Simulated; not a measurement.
## 3-layer 1T-SnS2 (AA) in a perpendicular field

Wanted: the out-of-plane response of the 3-layer 1T-SnS2 (AA). A positive field points along +c.

Program: an electronic-structure code. Level of theory: plane-wave DFT, PBE-D3(BJ), built-in PAW. Results are calculated unless marked as measured.

**1. Set-up**

The cell holds 9 atoms: 6 S and 3 Sn. Its edges and angles: a = 3.700 Å, b = 3.700 Å, c = 53.846 Å, α = 90.0°, β = 90.0°, γ = 120.0°. Regions: layer 1: 1T-SnS2, 3 atoms (2 S and 1 Sn); layer 2: 1T-SnS2, 3 atoms (2 S and 1 Sn); layer 3: 1T-SnS2, 3 atoms (2 S and 1 Sn). Vacuum lies along c.

**2. Relaxing the slab**

The starting cell is a guess, so the in-plane lattice and the atoms are relaxed first, with the slab cut off from its images along the normal.

The input, input.yaml:

```yaml
crystal:
  lattice:
    - [3.7, 0.0, 0.0]
    - [-1.85, 3.204293994, 0.0]
    - [0.0, 0.0, 53.84550053]
  atoms:
    - { symbol: S, position: [0.6666666667, 0.3333333333, 0.3937190627] }
    - { symbol: Sn, position: [0.0, 0.0, 0.4105743879] }
    - { symbol: S, position: [0.3333333333, 0.6666666667, 0.4274297131] }
    - { symbol: S, position: [0.6666666667, 0.3333333333, 0.4831446748] }
    - { symbol: Sn, position: [0.0, 0.0, 0.5] }
    - { symbol: S, position: [0.3333333333, 0.6666666667, 0.5168553252] }
    - { symbol: S, position: [0.6666666667, 0.3333333333, 0.5725702869] }
    - { symbol: Sn, position: [0.0, 0.0, 0.5894256121] }
    - { symbol: S, position: [0.3333333333, 0.6666666667, 0.6062809373] }
  periodic: [true, true, false]
kpoints:
  mp_grid: { grid: [12, 12, 1] }
hamiltonian:
  xc: pbe
  dispersion: d3bj
scf:
  occupations: { method: fermi_dirac, width: 0.05 }
  convergence: { dr2_threshold: 1.0e-09 }
relax:
  f_tol: 0.004
  max_steps: 90
  cell: {}
output:
  write_potential: true
  write_density: true
  volumetric_format: npy
```

Run with:

```
> dft run input.yaml --threads 4 --pin off --max-ram 8192MiB --backend cpu --events-out ev --progress --plain --runs-dir out
```

Numbers of over 12 decimals in the logs are rounded to 6 here.

The log of the run:

```text
Warning: relax.cell: scf.convergence.dr2_threshold = 1e-9 eV is looser than the 1.95690676886e-10 eV advised for a relaxation that steers and ends on the stress (1e-10 eV for each atom of the cell: 9, times the square of relax.cell.stress_2d_tol = 0.05 N/m over 21.4 Å (the atoms' height at the walk's start and 5 Å past either face), 2.331e-2 GPa, over a crystal's default 0.05). What an SCF threshold leaves in a stress goes as its square root, and in the free energy as the threshold itself, and one threshold admits the most on a small cell: [figures from the program's tests cut] Set scf.convergence.dr2_threshold to 1.95690676886e-10 eV or tighter. [rest of the remark cut]
Engine: dft, aarch64-unknown-linux-gnu
Pseudopotentials: kind: paw
Pseudopotential: S, paw, valence charge 6, recommended cutoff 420 eV (normal), S.paw
Pseudopotential: Sn, paw, valence charge 14, recommended cutoff 420 eV (normal), Sn.paw
Functional definition: PBE
  parameter kappa = 0.804
  parameter beta = 0.066725
  exchange = pbe_x(kappa = kappa, mu = beta*pi^2/3)
  correlation = pbe_c(beta = beta)
Crystal: 9 atoms, lattice volume = 638.386 Å³
Basis set: ecut = 420 eV, 12527 PW (Γ), exchange–correlation on 50×50×720 points (8 copies of the dense FFT grid, shifted against one another)
Bands: 48, of which v1, the nominal top of the filled ones, is band 39 counted from 1 (38 counted from 0)
Symmetry: 12 space group operations
Space group: P-3m1 (ITA 164), of the structure as read, at distance tolerance 8.6e-5 Å
k-points: 19 of 144
Non-local potential: S, projectors of the file, l = 0: 2, l = 1: 2, l = 2: 2
Non-local potential: Sn, projectors of the file, l = 0: 2, l = 1: 2, l = 2: 2, l = 3: 2
PAW form: soft (Blöchl's): semilocal exchange-correlation on the pseudo side does not see the compensation charge
PAW one-centre angular grid: S, 110 points (default); XC on 64 Gauss nodes
PAW one-centre angular grid: Sn, 590 points (default); XC on 64 Gauss nodes
Initial density: superposition of atomic densities (neutral atoms: chi_scale 0, normalization atom), corrected by the library's trained network
Initial wavefunctions: pseudopotential atomic-orbital guess
Functional: x = pbe(κ = 0.804, μ = 0.219515), c = pbe(β = 0.066725)
SCF iter   1: F=—  HF=-23480.479504 eV  |F-HF|=—  |Δ(HF+E_count)|=         —  Δρ=2.43e-3  dr2=5.48e-2  ethr=1.77e-3  ⟨swp⟩=24.2  Hψ=8197  notcnv=0  defer=8
preconditioner: auto → Resta (q_TF=auto, 1.922 Å⁻¹)  ε∞=1.6  [insulator: Δε(μ)=1.201 eV  Ē_g=16.503 eV  σ=0.050 eV  W_gap=1.00  n_scr=32 (ndim 8)  ℏωp=13.0 eV  f_vac=0.718  D(μ)=0.00/eV (n_scr^D=0)  ε∞_Penn≈1.6  vacuum switching on, ρ_ref=2.0e-2 e/Å³]
SCF iter   2: F=—  HF=-23480.458705 eV  |F-HF|=—  |Δ(HF+E_count)|=   2.08e-2  Δρ=8.08e-4  dr2=4.43e-3  ethr=7.03e-5  ⟨swp⟩=3.5  Hψ=2321  notcnv=0  defer=50
SCF iter   3: F=—  HF=-23480.459214 eV  |F-HF|=—  |Δ(HF+E_count)|=   5.09e-4  Δρ=3.97e-4  dr2=3.77e-3  ethr=5.68e-6  ⟨swp⟩=3.9  Hψ=2402  notcnv=0  defer=51
SCF iter   4: F=—  HF=-23480.459087 eV  |F-HF|=—  |Δ(HF+E_count)|=   1.27e-4  Δρ=2.18e-4  dr2=3.82e-4  ethr=4.83e-6  ⟨swp⟩=2.8  Hψ=1321  notcnv=0  defer=49
SCF iter   5: F=—  HF=-23480.459413 eV  |F-HF|=—  |Δ(HF+E_count)|=   3.27e-4  Δρ=6.30e-5  dr2=3.32e-5  ethr=4.90e-7  ⟨swp⟩=3.8  Hψ=1940  notcnv=0  defer=49
SCF iter   6: F=—  HF=-23480.459551 eV  |F-HF|=—  |Δ(HF+E_count)|=   1.37e-4  Δρ=1.42e-5  dr2=1.25e-6  ethr=4.26e-8  ⟨swp⟩=3.3  Hψ=2111  notcnv=0  defer=49
SCF iter   7: F=—  HF=-23480.459588 eV  |F-HF|=—  |Δ(HF+E_count)|=   3.71e-5  Δρ=3.89e-6  dr2=1.03e-7  ethr=1.60e-9  ⟨swp⟩=3.4  Hψ=2161  notcnv=0  defer=49
SCF iter   8: F=—  HF=-23480.459588 eV  |F-HF|=—  |Δ(HF+E_count)|=   2.06e-7  Δρ=9.99e-7  dr2=6.93e-9  ethr=1.32e-10  ⟨swp⟩=3.1  Hψ=1777  notcnv=0  defer=49
SCF iter   9: F=-23480.459588 eV  HF=-23480.459588 eV  |F-HF|=2.76e-10  |Δ(HF+E_count)|=   2.38e-8  Δρ=2.90e-7  dr2=7.66e-10  ethr=1.28e-12  ⟨swp⟩=14.3  Hψ=8814  notcnv=0
SCF 1 converged in 9 iterations: F = -23480.459588 eV  dr2 = 7.66e-10
  greatest PAW one-centre occupation: 0.994 electrons in one spin orbital (limit 2), on the Sn atom at site 4 (counted from 0), in its partial waves of l = 2
relax step   1: F+E_penalty+E_count = -23480.45958832 eV  Δ(F+E_penalty+E_count) = +0.000e0 eV  max|allowed force component| = 6.119e0 eV/Å  Δτ_max = 0.0000 Å  P = +73.956 N/m  Ω = 638.386 Å³  fix = [c, alpha, beta]  reactions: c +0.000 N/m  (9 SCF iters, accepted)
Crystal: 9 atoms, lattice volume = 667.045 Å³
Basis set: ecut = 420 eV, 13067 PW (Γ), exchange–correlation on 50×50×720 points (8 copies of the dense FFT grid, shifted against one another)
Initial density: handed on by an earlier stage of this run
Initial wavefunctions: those handed on with the density
iter 1 solved again at ethr=6.89e-4 eV; its pass at ethr=3.10e-3 eV (dr2=5.37e-1 eV) is discarded
SCF iter   1: F=—  HF=-23487.511704 eV  |F-HF|=—  |Δ(HF+E_count)|=         —  Δρ=7.17e-3  dr2=5.36e-1  ethr=6.89e-4  ⟨swp⟩=3.7  Hψ=6749  notcnv=0  defer=3
preconditioner: auto → Resta (q_TF=auto, 1.908 Å⁻¹)  ε∞=1.6  [insulator: Δε(μ)=0.791 eV  Ē_g=15.918 eV  σ=0.050 eV  W_gap=1.00  n_scr=32 (ndim 8)  ℏωp=12.7 eV  f_vac=0.714  D(μ)=0.00/eV (n_scr^D=0)  ε∞_Penn≈1.6  vacuum switching on, ρ_ref=1.8e-2 e/Å³]
SCF iter   2: F=—  HF=-23487.374019 eV  |F-HF|=—  |Δ(HF+E_count)|=   1.38e-1  Δρ=3.04e-3  dr2=3.35e-2  ethr=6.87e-4  ⟨swp⟩=5.4  Hψ=1861  notcnv=0  defer=8
SCF iter   3: F=—  HF=-23487.377373 eV  |F-HF|=—  |Δ(HF+E_count)|=   3.35e-3  Δρ=1.51e-3  dr2=2.23e-2  ethr=4.29e-5  ⟨swp⟩=4.2  Hψ=2306  notcnv=0  defer=26
SCF iter   4: F=—  HF=-23487.377481 eV  |F-HF|=—  |Δ(HF+E_count)|=   1.08e-4  Δρ=8.57e-4  dr2=1.68e-2  ethr=2.85e-5  ⟨swp⟩=3.7  Hψ=1661  notcnv=0  defer=50
SCF iter   5: F=—  HF=-23487.375677 eV  |F-HF|=—  |Δ(HF+E_count)|=   1.80e-3  Δρ=2.80e-4  dr2=1.32e-3  ethr=2.16e-5  ⟨swp⟩=2.9  Hψ=1130  notcnv=0  defer=49
SCF iter   6: F=—  HF=-23487.375513 eV  |F-HF|=—  |Δ(HF+E_count)|=   1.63e-4  Δρ=6.07e-5  dr2=6.51e-5  ethr=1.69e-6  ⟨swp⟩=3.2  Hψ=1576  notcnv=0  defer=49
SCF iter   7: F=—  HF=-23487.375465 eV  |F-HF|=—  |Δ(HF+E_count)|=   4.82e-5  Δρ=2.09e-5  dr2=3.94e-6  ethr=8.34e-8  ⟨swp⟩=3.2  Hψ=1848  notcnv=0  defer=49
SCF iter   8: F=—  HF=-23487.375496 eV  |F-HF|=—  |Δ(HF+E_count)|=   3.11e-5  Δρ=7.77e-6  dr2=6.15e-7  ethr=5.05e-9  ⟨swp⟩=3.1  Hψ=2086  notcnv=0  defer=48
SCF iter   9: F=—  HF=-23487.375496 eV  |F-HF|=—  |Δ(HF+E_count)|=   7.03e-8  Δρ=3.80e-6  dr2=2.06e-7  ethr=7.88e-10  ⟨swp⟩=3.1  Hψ=1653  notcnv=0  defer=48
[...]
relax step   7: F+E_penalty+E_count = -23490.88859148 eV  Δ(F+E_penalty+E_count) = -9.162e-2 eV  max|allowed force component| = 8.136e-2 eV/Å  Δτ_max = 0.1954 Å  P = -0.157 N/m  Ω = 635.592 Å³  energy of the carried Pulay correction = +5.433e-4 eV  fix = [c, alpha, beta]  reactions: c -0.000 N/m  (10 SCF iters, accepted)
relax step   8: F+E_penalty+E_count = -23490.93865691 eV  Δ(F+E_penalty+E_count) = -5.007e-2 eV  max|allowed force component| = 3.287e-2 eV/Å  Δτ_max = 0.1958 Å  P = +0.327 N/m  Ω = 629.164 Å³  energy of the carried Pulay correction = +1.802e-3 eV  fix = [c, alpha, beta]  reactions: c +0.000 N/m  (10 SCF iters, accepted)
relax step   9: F+E_penalty+E_count = -23490.95310464 eV  Δ(F+E_penalty+E_count) = -1.445e-2 eV  max|allowed force component| = 1.381e-2 eV/Å  Δτ_max = 0.1448 Å  P = +0.445 N/m  Ω = 626.616 Å³  energy of the carried Pulay correction = +2.305e-3 eV  fix = [c, alpha, beta]  reactions: c +0.000 N/m  (10 SCF iters, accepted)
relax step  10: F+E_penalty+E_count = -23490.95274218 eV  Δ(F+E_penalty+E_count) = +3.625e-4 eV  max|allowed force component| = 6.155e-2 eV/Å  Δτ_max = 0.0473 Å  P = -0.090 N/m  Ω = 629.638 Å³  energy of the carried Pulay correction = +1.709e-3 eV  fix = [c, alpha, beta]  reactions: c -0.000 N/m  (9 SCF iters, accepted)
relax step  11: F+E_penalty+E_count = -23490.95440405 eV  Δ(F+E_penalty+E_count) = -1.662e-3 eV  max|allowed force component| = 1.833e-3 eV/Å  Δτ_max = 0.0145 Å  P = -0.009 N/m  Ω = 627.900 Å³  energy of the carried Pulay correction = +2.051e-3 eV  fix = [c, alpha, beta]  reactions: c -0.000 N/m  (9 SCF iters, accepted)
relax step  12: F+E_penalty+E_count = -23490.95445180 eV  Δ(F+E_penalty+E_count) = -4.775e-5 eV  max|allowed force component| = 4.534e-4 eV/Å  Δτ_max = 0.0073 Å  P = -0.000 N/m  Ω = 627.752 Å³  energy of the carried Pulay correction = +2.080e-3 eV  fix = [c, alpha, beta]  reactions: c -0.000 N/m  (8 SCF iters, accepted)
relax step  13: F+E_penalty+E_count = -23490.95359429 eV  Δ(F+E_penalty+E_count) = +8.575e-4 eV  max|allowed force component| = 4.868e-4 eV/Å  Δτ_max = 0.0000 Å  P = -0.100 N/m  Ω = 627.752 Å³  fix = [c, alpha, beta]  reactions: c -0.000 N/m  stress off target by 9.97e-2 N/m on what of the cell is left free  SCF on the basis re-selected at this cell (its energy is not comparable with the rows above)  (5 SCF iters)
relax step  14: F+E_penalty+E_count = -23490.95365547 eV  Δ(F+E_penalty+E_count) = -6.119e-5 eV  max|allowed force component| = 1.593e-3 eV/Å  Δτ_max = 0.0030 Å  P = -0.026 N/m  Ω = 627.352 Å³  energy of the carried Pulay correction = +3.404e-5 eV  fix = [c, alpha, beta]  reactions: c -0.000 N/m  (7 SCF iters, accepted)
iter 1 solved again at ethr=3.59e-7 eV; its pass at ethr=3.10e-3 eV (dr2=2.80e-4 eV) is discarded
SCF iter   1: F=—  HF=-23490.953480 eV  |F-HF|=—  |Δ(HF+E_count)|=         —  Δρ=1.35e-6  dr2=5.77e-9  ethr=3.59e-7  ⟨swp⟩=5.3  Hψ=10036  notcnv=0
eigensolver tolerance schedule: the retry pair's looser diagonalisation over-reported the residual by 48529.42 of it (diagonalisation noise at an unbounded share of the residual, at the tolerance the schedule requests for it); recorded, not acted on — ethr = c·dr2/N_el stays at c = 1.0e-1
SCF iter   2: F=—  HF=-23490.953621 eV  |F-HF|=—  |Δ(HF+E_count)|=   1.41e-4  Δρ=8.86e-7  dr2=4.40e-9  ethr=7.40e-12  ⟨swp⟩=7.2  Hψ=4478  notcnv=0
SCF iter   3: F=—  HF=-23490.953621 eV  |F-HF|=—  |Δ(HF+E_count)|=   1.04e-9  Δρ=5.85e-7  dr2=1.33e-9  ethr=5.64e-12  ⟨swp⟩=1.7  Hψ=1002  notcnv=0
SCF iter   4: F=-23490.953621 eV  HF=-23490.953621 eV  |F-HF|=3.57e-10  |Δ(HF+E_count)|=  2.55e-10  Δρ=4.32e-7  dr2=7.18e-10  ethr=1.28e-12  ⟨swp⟩=17.9  Hψ=7927  notcnv=0
SCF 15 converged in 4 iterations: F = -23490.953621 eV  dr2 = 7.18e-10
relax step  15: F+E_penalty+E_count = -23490.95362097 eV  Δ(F+E_penalty+E_count) = +3.451e-5 eV  max|allowed force component| = 1.587e-3 eV/Å  Δτ_max = 0.0000 Å  P = -0.026 N/m  Ω = 627.352 Å³  fix = [c, alpha, beta]  reactions: c -0.000 N/m  stress off target by 2.57e-2 N/m on what of the cell is left free  SCF on the basis re-selected at this cell (its energy is not comparable with the rows above)  (4 SCF iters)
basis re-selected at this cell: Δ(F+E_penalty+E_count) = +3.451e-5 eV, ΔP = +0.000 N/m vs the last step (what re-selecting the basis moved, of the pressure what is left beyond the Pulay correction that the steps carried, after the strain that the cell walked since its last selection, with what the two solves' SCF thresholds leave and, on support functions, any second-order correction that the steps lacked; it is no m [...]
SCF converged after 4 iterations
Free energy (F): -23490.953621 eV
Harris-Foulkes:  -23490.953621 eV  (|F-HF|=3.57e-10)
Internal energy: -23490.953621 eV  (E = F + TS)
E sigma→0 (E₀):  -23490.953621 eV
Entropy (-TS):   -0.000000 eV (-0.000 meV/atom)
Fermi energy:    -5.911719 eV
--- Per-component energies (eV) ---
  E_band       = -1378.642273
  E_kinetic    = 1201.020358
  E_local      = -374641.531220  (includes V_loc(G=0)·N_el)
  E_nonlocal   = 80.984516
  E_hartree    = 186955.750456
  E_xc         = -1723.885725
  E_vxc        = -805.911502  (∫ρ·V_xc dr)
  E_paw        = -16029.625932  (= ΣΔE_a)
  E_vpaw       = -1124.700006  (= ΣTr[D̂ρ^β])
  E_aug_tail   = 0.000008  (compensation charges beyond the density's cutoff)
  E_ewald      = 180668.981651
  E_disp       = -2.647733  (pairwise vdW)
  E_smearing   = -0.000000  (= −TS)
  E_closure    = 0.000000  (closes the sum)
  Σ components = -23490.953621   (vs F -23490.953621, Δ=0.00e0)
--- Forces (eV/Å), atoms counted from 1 ---
  atom   1  S      0.00000000    -0.00000000     0.00102083
  atom   2  Sn    -0.00000000     0.00000000     0.00017437
  atom   3  S     -0.00000000     0.00000000    -0.00107459
  atom   4  S      0.00000000    -0.00000000     0.00158744
  atom   5  Sn     0.00000000     0.00000000     0.00000000
  atom   6  S     -0.00000000     0.00000000    -0.00158744
  atom   7  S      0.00000000    -0.00000000     0.00107459
  atom   8  Sn     0.00000000    -0.00000000    -0.00017437
  atom   9  S     -0.00000000     0.00000000    -0.00102083
  max |Σ_I F_I| component: 3.76e-17 eV/Å
--- 2D stress c σ (N/m, compression-positive) ---
       -0.025695       0.000000      -0.000000
        0.000000      -0.025695      -0.000000
       -0.000000      -0.000000      -0.000000
  P = ½ c Tr σ = -0.0257 N/m
--- Band table (eV; the first three rows and the last of 19) ---
  k-point 0: bands = [... 35 lower, -6.8867, -6.8766, -6.8474, -6.8474, -4.6408, -4.1908, -3.7458, -2.9766, ... 5 higher]
  k-point 1: bands = [... 35 lower, -6.9023, -6.8187, -6.7807, -6.7703, -4.2353, -3.9577, -3.6930, -2.5868, ... 5 higher]
  k-point 2: bands = [... 35 lower, -6.9083, -6.8009, -6.7562, -6.7287, -3.9831, -3.8421, -3.7061, -2.1682, ... 5 higher]
  k-point 18: bands = [... 35 lower, -7.4386, -7.4386, -7.0458, -7.0458, -4.5424, -4.1473, -3.7579, -1.1209, ... 5 higher]
  the weakly bound empty levels are not read free of the cell's end (no_gap_told)
--- Relaxed structure (13 steps of the walk, 13 accepted, 2 SCFs on fresh bases) ---
  F+E_penalty+E_count = -23490.95362097 eV   max|allowed force component| = 1.587e-3 eV/Å   (the final SCF, on the basis selected at the relaxed cell)
  cell:  # Å, volume = 627.3523 Å³
    - [3.667885, 0.0, 0]
    - [-1.833943, 3.176482, 0]
    - [0, 0, 53.84550053]
  atoms:
    - { symbol: S, position: [0.666667, 0.333333, 0.364482] }
    - { symbol: Sn, position: [-1.999195917799886e-17, 0, 0.392014] }
    - { symbol: S, position: [0.333333, 0.666667, 0.419501] }
    - { symbol: S, position: [0.666667, 0.333333, 0.472529] }
    - { symbol: Sn, position: [0, 0, 0.500000] }
    - { symbol: S, position: [0.333333, 0.666667, 0.527471] }
    - { symbol: S, position: [0.666667, 0.333333, 0.580499] }
    - { symbol: Sn, position: [1.9991959177998864e-17, 0, 0.607986] }
    - { symbol: S, position: [0.333333, 0.666667, 0.635518] }
```

Elapsed: 2.8 min, on 4 threads of Arm Neoverse V2, shared host; peak memory 1.4 GiB; 11 min of CPU time.

The steps of the relaxation:

| step | energy less that of the first step (eV) | largest force component (eV/Å) | volume (Å³) |
| --- | --- | --- | --- |
| 1 | 0.0000 | 6.1187 | 638.39 |
| 2 | -6.9159 | 3.3150 | 667.05 |
| 3 | -9.4283 | 1.5540 | 664.17 |
| 4 | -10.0180 | 0.3522 | 654.98 |
| 5 | -10.2063 | 0.2128 | 650.48 |
| 6 | -10.3374 | 0.1222 | 643.25 |
| 7 | -10.4290 | 0.0814 | 635.59 |
| 8 | -10.4791 | 0.0329 | 629.16 |
| 9 | -10.4935 | 0.0138 | 626.62 |
| 10 | -10.4932 | 0.0615 | 629.64 |
| 11 | -10.4948 | 0.0018 | 627.90 |
| 12 | -10.4949 | 0.0005 | 627.75 |
| 13* | -10.4940 | 0.0005 | 627.75 |
| 14 | -10.4941 | 0.0016 | 627.35 |
| 15* | -10.4940 | 0.0016 | 627.35 |

Relaxation steps marked * repeat the geometry before them on a plane-wave basis chosen anew for their cell, so energy and pressure can jump there.

Forces are held to the 12 operations that the run works with; a distortion that breaks them can't arise in this run.

| cell as run | before | after | change |
| --- | --- | --- | --- |
| a (Å) | 3.700 | 3.668 | -0.9 % |
| b (Å) | 3.700 | 3.668 | -0.9 % |

The atoms that moved most (Å, along periodic axes as changes of fractional coordinates times the final cell, across vacuum about the mean position):

| atom | dx | dy | dz | length |
| --- | --- | --- | --- | --- |
| S9 | 0.000 | 0.000 | 1.574 | 1.574 |
| S1 | 0.000 | 0.000 | -1.574 | 1.574 |
| Sn8 | 0.000 | 0.000 | 0.999 | 0.999 |
| Sn2 | 0.000 | 0.000 | -0.999 | 0.999 |
| S4 | 0.000 | 0.000 | -0.572 | 0.572 |
| S6 | 0.000 | 0.000 | 0.572 | 0.572 |
| S7 | 0.000 | 0.000 | 0.427 | 0.427 |
| S3 | 0.000 | 0.000 | -0.427 | 0.427 |

The lattice constant a goes from 3.700 to 3.668 Å.

(Part 1 of 2 ends here.)

[Logs are printed without paths, hosts, clocks, repeated set-up lines and the standing remarks that a program may print on its own settings, such as how far it seeks lower states.]

[Hosts, paths, dates, database ids (printed as entryN), source tags and the programs' standing remarks are cut or masked in the printed files.]

[Maps of the electrostatic potential energy from the program leave out the sawtooth potential of an applied field or a dipole correction, so their vacuum need not be flat; planar profiles and work functions include it.]
